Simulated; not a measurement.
**Ag(111) with 4 layers of random Ag-Li, 2x2: scattering by chemical disorder**

How strongly does chemical disorder scatter in Ag(111) with 4 layers of random Ag-Li, 2x2?

Program: an electronic-structure code. Level of theory: plane-wave DFT, PBE, PAW files; ballistic transport by layer matching (Landauer), zero bias; PAW set soft_1. Results are calculated unless marked as measured.

Report form: the programs' logs are mostly left out.

### Step 1. Set-up

The cell holds 40 atoms: 28 Ag and 12 Li. Its edges and angles: a = 5.779 Å, b = 5.779 Å, c = 23.651 Å, α = 93.5°, β = 86.5°, γ = 120.0°. It derives from Ag. Regions: lead, 24 atoms (24 Ag); scattering region, 16 atoms (12 Li and 4 Ag). The structure is stacked along c, and the current runs across the ab planes.

### Step 2. With 4 alloy layers

In 4 layers a share of 0.75 of the sites is given to Li at random. The layers about the cell's end stay perfect and serve as the lead. Disorder leaves little or no symmetry, which makes such runs dear. Energies from -0.05 to 0.05 eV in steps of 0.05 eV are too few for the program's thermal sum, so it prints no conductance; for a metal the transmission near the Fermi level serves, at a fraction of the cost.

input.yaml reads:

```yaml
crystal:
  lattice:
    - [5.7787594586, 0.0, 0.0]
    - [-2.8893797293, 5.0045524935, 0.0]
    - [1.4446898646, -0.8340920822, 23.5916866996]
  atoms:
    - { symbol: Ag, position: [0.9916666667, 0.0083333333, 0.05] }
    - { symbol: Ag, position: [0.9916666667, 0.5083333333, 0.05] }
    - { symbol: Ag, position: [0.4916666667, 0.0083333333, 0.05] }
    - { symbol: Ag, position: [0.4916666667, 0.5083333333, 0.05] }
    - { symbol: Ag, position: [0.1416666667, 0.3583333333, 0.15] }
    - { symbol: Ag, position: [0.1416666667, 0.8583333333, 0.15] }
    - { symbol: Ag, position: [0.6416666667, 0.3583333333, 0.15] }
    - { symbol: Ag, position: [0.6416666667, 0.8583333333, 0.15] }
[... 28 atom lines left out ...]
    - { symbol: Ag, position: [0.8416666667, 0.1583333333, 0.95] }
    - { symbol: Ag, position: [0.8416666667, 0.6583333333, 0.95] }
    - { symbol: Ag, position: [0.3416666667, 0.1583333333, 0.95] }
    - { symbol: Ag, position: [0.3416666667, 0.6583333333, 0.95] }
kpoints:
  mp_grid: { grid: [4, 4, 1] }
hamiltonian:
  xc: pbe
  pseudopotentials: { kind: paw, paw: { folder: soft_1 } }
scf:
  occupations: { method: fermi_dirac, width: 0.1 }
output:
  transmission: { leads: [[0, 4]], kmesh: [8, 8], e_range: [-0.05, 0.05], de: 0.05 }
  write_potential: true
  write_density: true
  volumetric_format: npy
```

The run is started by

```console
dft run input.yaml --threads 4 --pin off --max-ram 15360MiB --backend cpu --events-out ev --progress --plain --runs-dir out
```

It took 3.9 min on 4 threads of Intel Xeon Platinum 8488C (Sapphire Rapids), shared host; peak memory 4.6 GiB.

This step gave:

| Quantity | Value |
| --- | --- |
| free energy | -214995.8086 eV |
| energy at zero smearing | -214995.5593 eV |
| Fermi energy | 12.50 eV |
| cell area | 28.92 Å² |
| transmission per spin nearest the Fermi level | 2.511 |
| open channels per spin nearest the Fermi level | 3.234 |
| step of the lead's potential | 10 meV |

Per spin. The transmission, zone mean by energy, zero at the Fermi level:

```csv
energy (eV),"transmission, zone mean"
-0.0500,2.45
0.0000,2.51
0.0500,2.54
```

Per spin. The open channels, zone mean, lead stays at 3.23 for energy from -0.05 to 0.05 eV.

Transmission over k1 and k2. At 0.0000 eV from the Fermi level.

Ten even steps from '0' (0.89) to '9' (2.94):
```
88779888
77969788
87666678
99960699
88766667
78879697
88889778
88789878
```
Columns: k1 (b1) from -0.5 to 0.375; rows upwards: k2 (b2) from -0.5 to 0.375.

Open channels over k1 and k2. At 0.0000 eV from the Fermi level.

Ten even steps from '0' (3.00) to '9' (4.00):
```
09009000
00909000
00000000
99900099
00000000
00009090
00009009
90009000
```
Columns: k1 (b1) from -0.5 to 0.375; rows upwards: k2 (b2) from -0.5 to 0.375.

Over the solved energies the transmission per spin lies between 2.45 and 2.54, out of 3.23 channels of the lead on average (up to 3.23).

### Step 3. With 8 alloy layers

In 8 layers a share of 0.75 of the sites is given to Li at random. A fresh draw is used; the growth of the resistance with length is what counts.

System of this step: Ag(111) with 8 layers of random Ag-Li, 2x2. The cell holds 56 atoms: 32 Ag and 24 Li. Cell: a = 5.779 Å, b = 5.779 Å, c = 33.070 Å, α = 87.5°, β = 92.5°, γ = 120.0°. It derives from Ag. Regions: lead, 24 atoms (24 Ag); scattering region, 32 atoms (8 Ag and 24 Li). The structure is stacked along c, and the current runs across the ab planes.

input.yaml reads:

```yaml
crystal:
  lattice:
    - [5.7787594586, 0.0, 0.0]
    - [-2.8893797293, 5.0045524935, 0.0]
    - [-1.4446898646, 0.8340920822, 33.0283613795]
  atoms:
    - { symbol: Ag, position: [0.005952381, 0.994047619, 0.0357142857] }
    - { symbol: Ag, position: [0.005952381, 0.494047619, 0.0357142857] }
    - { symbol: Ag, position: [0.505952381, 0.994047619, 0.0357142857] }
    - { symbol: Ag, position: [0.505952381, 0.494047619, 0.0357142857] }
    - { symbol: Ag, position: [0.1845238095, 0.3154761905, 0.1071428571] }
    - { symbol: Ag, position: [0.1845238095, 0.8154761905, 0.1071428571] }
    - { symbol: Ag, position: [0.6845238095, 0.3154761905, 0.1071428571] }
    - { symbol: Ag, position: [0.6845238095, 0.8154761905, 0.1071428571] }
[... 44 atom lines left out ...]
    - { symbol: Ag, position: [0.3273809524, 0.1726190476, 0.9642857143] }
    - { symbol: Ag, position: [0.3273809524, 0.6726190476, 0.9642857143] }
    - { symbol: Ag, position: [0.8273809524, 0.1726190476, 0.9642857143] }
    - { symbol: Ag, position: [0.8273809524, 0.6726190476, 0.9642857143] }
kpoints:
  mp_grid: { grid: [4, 4, 1] }
hamiltonian:
  xc: pbe
  pseudopotentials: { kind: paw, paw: { folder: soft_1 } }
scf:
  occupations: { method: fermi_dirac, width: 0.1 }
output:
  transmission: { leads: [[0, 4]], kmesh: [8, 8], e_range: [-0.05, 0.05], de: 0.05 }
  write_potential: true
  write_density: true
  volumetric_format: npy
```

It took 5.8 min on 4 threads; peak memory 7.4 GiB; 20 min of CPU time.

Numbers from this step:

```
free energy                                   : -247816.3024 eV
energy at zero smearing                       : -247815.9487 eV
Fermi energy                                  : 10.45 eV
transmission per spin nearest the Fermi level : 2.206
step of the lead's potential                  : 6.2 meV
```

Per spin. Transmission, zone mean against energy, zero at the Fermi level:

| energy (eV) | transmission, zone mean |
| --- | --- |
| -0.0500 | 2.22 |
| 0.0000 | 2.21 |
| 0.0500 | 2.24 |

Over the solved energies the transmission per spin lies between 2.21 and 2.24, out of 3.27 channels of the lead on average (up to 3.33).

### Step 4. With 12 alloy layers

In 12 layers a share of 0.75 of the sites is given to Li at random. A fresh draw is used; the growth of the resistance with length is what counts.

System of this step: Ag(111) with 12 layers of random Ag-Li, 2x2. The cell holds 72 atoms: 36 Ag and 36 Li. Its edges and angles: a = 5.779 Å, b = 5.779 Å, c = 42.465 Å, α = 90.0°, β = 90.0°, γ = 120.0°. It derives from Ag. Regions: lead, 24 atoms (24 Ag); scattering region, 48 atoms (36 Li and 12 Ag). The structure is stacked along c, and the current runs across the ab planes.

input.yaml reads:

```yaml
crystal:
  lattice:
    - [5.7787594586, 0.0, 0.0]
    - [-2.8893797293, 5.0045524935, 0.0]
    - [0.0, 0.0, 42.4650360593]
  atoms:
    - { symbol: Ag, position: [0.0, 0.0, 0.0277777778] }
    - { symbol: Ag, position: [0.0, 0.5, 0.0277777778] }
    - { symbol: Ag, position: [0.5, 0.0, 0.0277777778] }
    - { symbol: Ag, position: [0.5, 0.5, 0.0277777778] }
    - { symbol: Ag, position: [0.1666666667, 0.3333333333, 0.0833333333] }
    - { symbol: Ag, position: [0.1666666667, 0.8333333333, 0.0833333333] }
    - { symbol: Ag, position: [0.6666666667, 0.3333333333, 0.0833333333] }
    - { symbol: Ag, position: [0.6666666667, 0.8333333333, 0.0833333333] }
[... 60 atom lines left out ...]
    - { symbol: Ag, position: [0.3333333333, 0.1666666667, 0.9722222222] }
    - { symbol: Ag, position: [0.3333333333, 0.6666666667, 0.9722222222] }
    - { symbol: Ag, position: [0.8333333333, 0.1666666667, 0.9722222222] }
    - { symbol: Ag, position: [0.8333333333, 0.6666666667, 0.9722222222] }
kpoints:
  mp_grid: { grid: [4, 4, 1] }
hamiltonian:
  xc: pbe
  pseudopotentials: { kind: paw, paw: { folder: soft_1 } }
scf:
  occupations: { method: fermi_dirac, width: 0.1 }
output:
  transmission: { leads: [[0, 4]], kmesh: [8, 8], e_range: [-0.05, 0.05], de: 0.05 }
  write_potential: true
  write_density: true
  volumetric_format: npy
```

It took 8.7 min on 4 threads; peak memory 10 GiB.

Numbers from this step:

| Quantity | Value |
| --- | --- |
| free energy | -280636.2140 eV |
| energy at zero smearing | -280635.7258 eV |
| Fermi energy | 9.361 eV |
| transmission per spin nearest the Fermi level | 1.908 |
| step of the lead's potential | 5.9 meV |

Per spin. Table of transmission, zone mean by energy, zero at the Fermi level:

| energy (eV) | transmission, zone mean |
| --- | --- |
| -0.0500 | 1.87 |
| 0.0000 | 1.91 |
| 0.0500 | 1.91 |

Over the solved energies the transmission per spin lies between 1.87 and 1.91, out of 3.27 channels of the lead on average (up to 3.33).

### Step 5. The fit

This step: plane-wave DFT, PBE, PAW files; ballistic transport by layer matching (Landauer), zero bias; residual resistivity from the slope of the area resistance, atoms on the host's lattice; PAW set soft_1.

This step gave:

```yaml
resistivity: 25.78 µΩ cm
intercept: 0.08138 fΩ m²
scatter_about_the_fit: 0.02154 fΩ m²
```

Resistance, by row:

```csv
run,length (Å),T,channels N,RA (fΩ m²)
n4,9.437,2.499,3.234,0.3399
n8,18.87,2.221,3.266,0.5375
n12,28.31,1.895,3.266,0.8264
```

Area resistance against length of the alloy:

```
length of the alloy (Å)  area resistance (fΩ m²)
                   9.44                    0.340
                  18.87                    0.537
                  28.31                    0.826
```

The area resistance goes from 0.34 to 0.83 fΩ m² between 9.4 and 28.3 Å, a slope of 26 µΩ cm.

By hand from the end points: (0.8264 − 0.3399) fΩ m² / (28.31 − 9.44) Å = 26 µΩ cm, since 1 fΩ m² per Å is 1000 µΩ cm.

### Step 6. Outcome

| Property | Result |
| --- | --- |
| resistivity from the slope | 25.8 µΩ cm |
| area resistance over 9.44 Å | 0.340 fΩ m² |
| area resistance over 18.9 Å | 0.537 fΩ m² |
| area resistance over 28.3 Å | 0.826 fΩ m² |

What this shows: The slope gives 26 µΩ cm. The points scatter by 0.022 fΩ m² about the line, with one random draw a length in a 2x2 cell, so the slope is a rough value. Read with a model of isotropic scattering on a spherical Fermi surface and the lead's 0.87×10¹⁵ S/m², this slope means a mean free path near 35 Å (a rough figure, since the alloy's own channel count differs); over these lengths the model's slope is 1.05 times its bulk resistivity, which would be 24 µΩ cm. The atoms sit on the host's lattice, so scattering by size misfit is left out. With 75 % of Li, whose own structure is another, this is a hypothetical phase.

[Logs are printed without paths, hosts, clocks, repeated set-up lines and the standing remarks that a program may print on its own settings, such as how far it seeks lower states.]

[Hosts, paths, dates, database ids (printed as entryN), source tags and the programs' standing remarks are cut or masked in the printed files.]
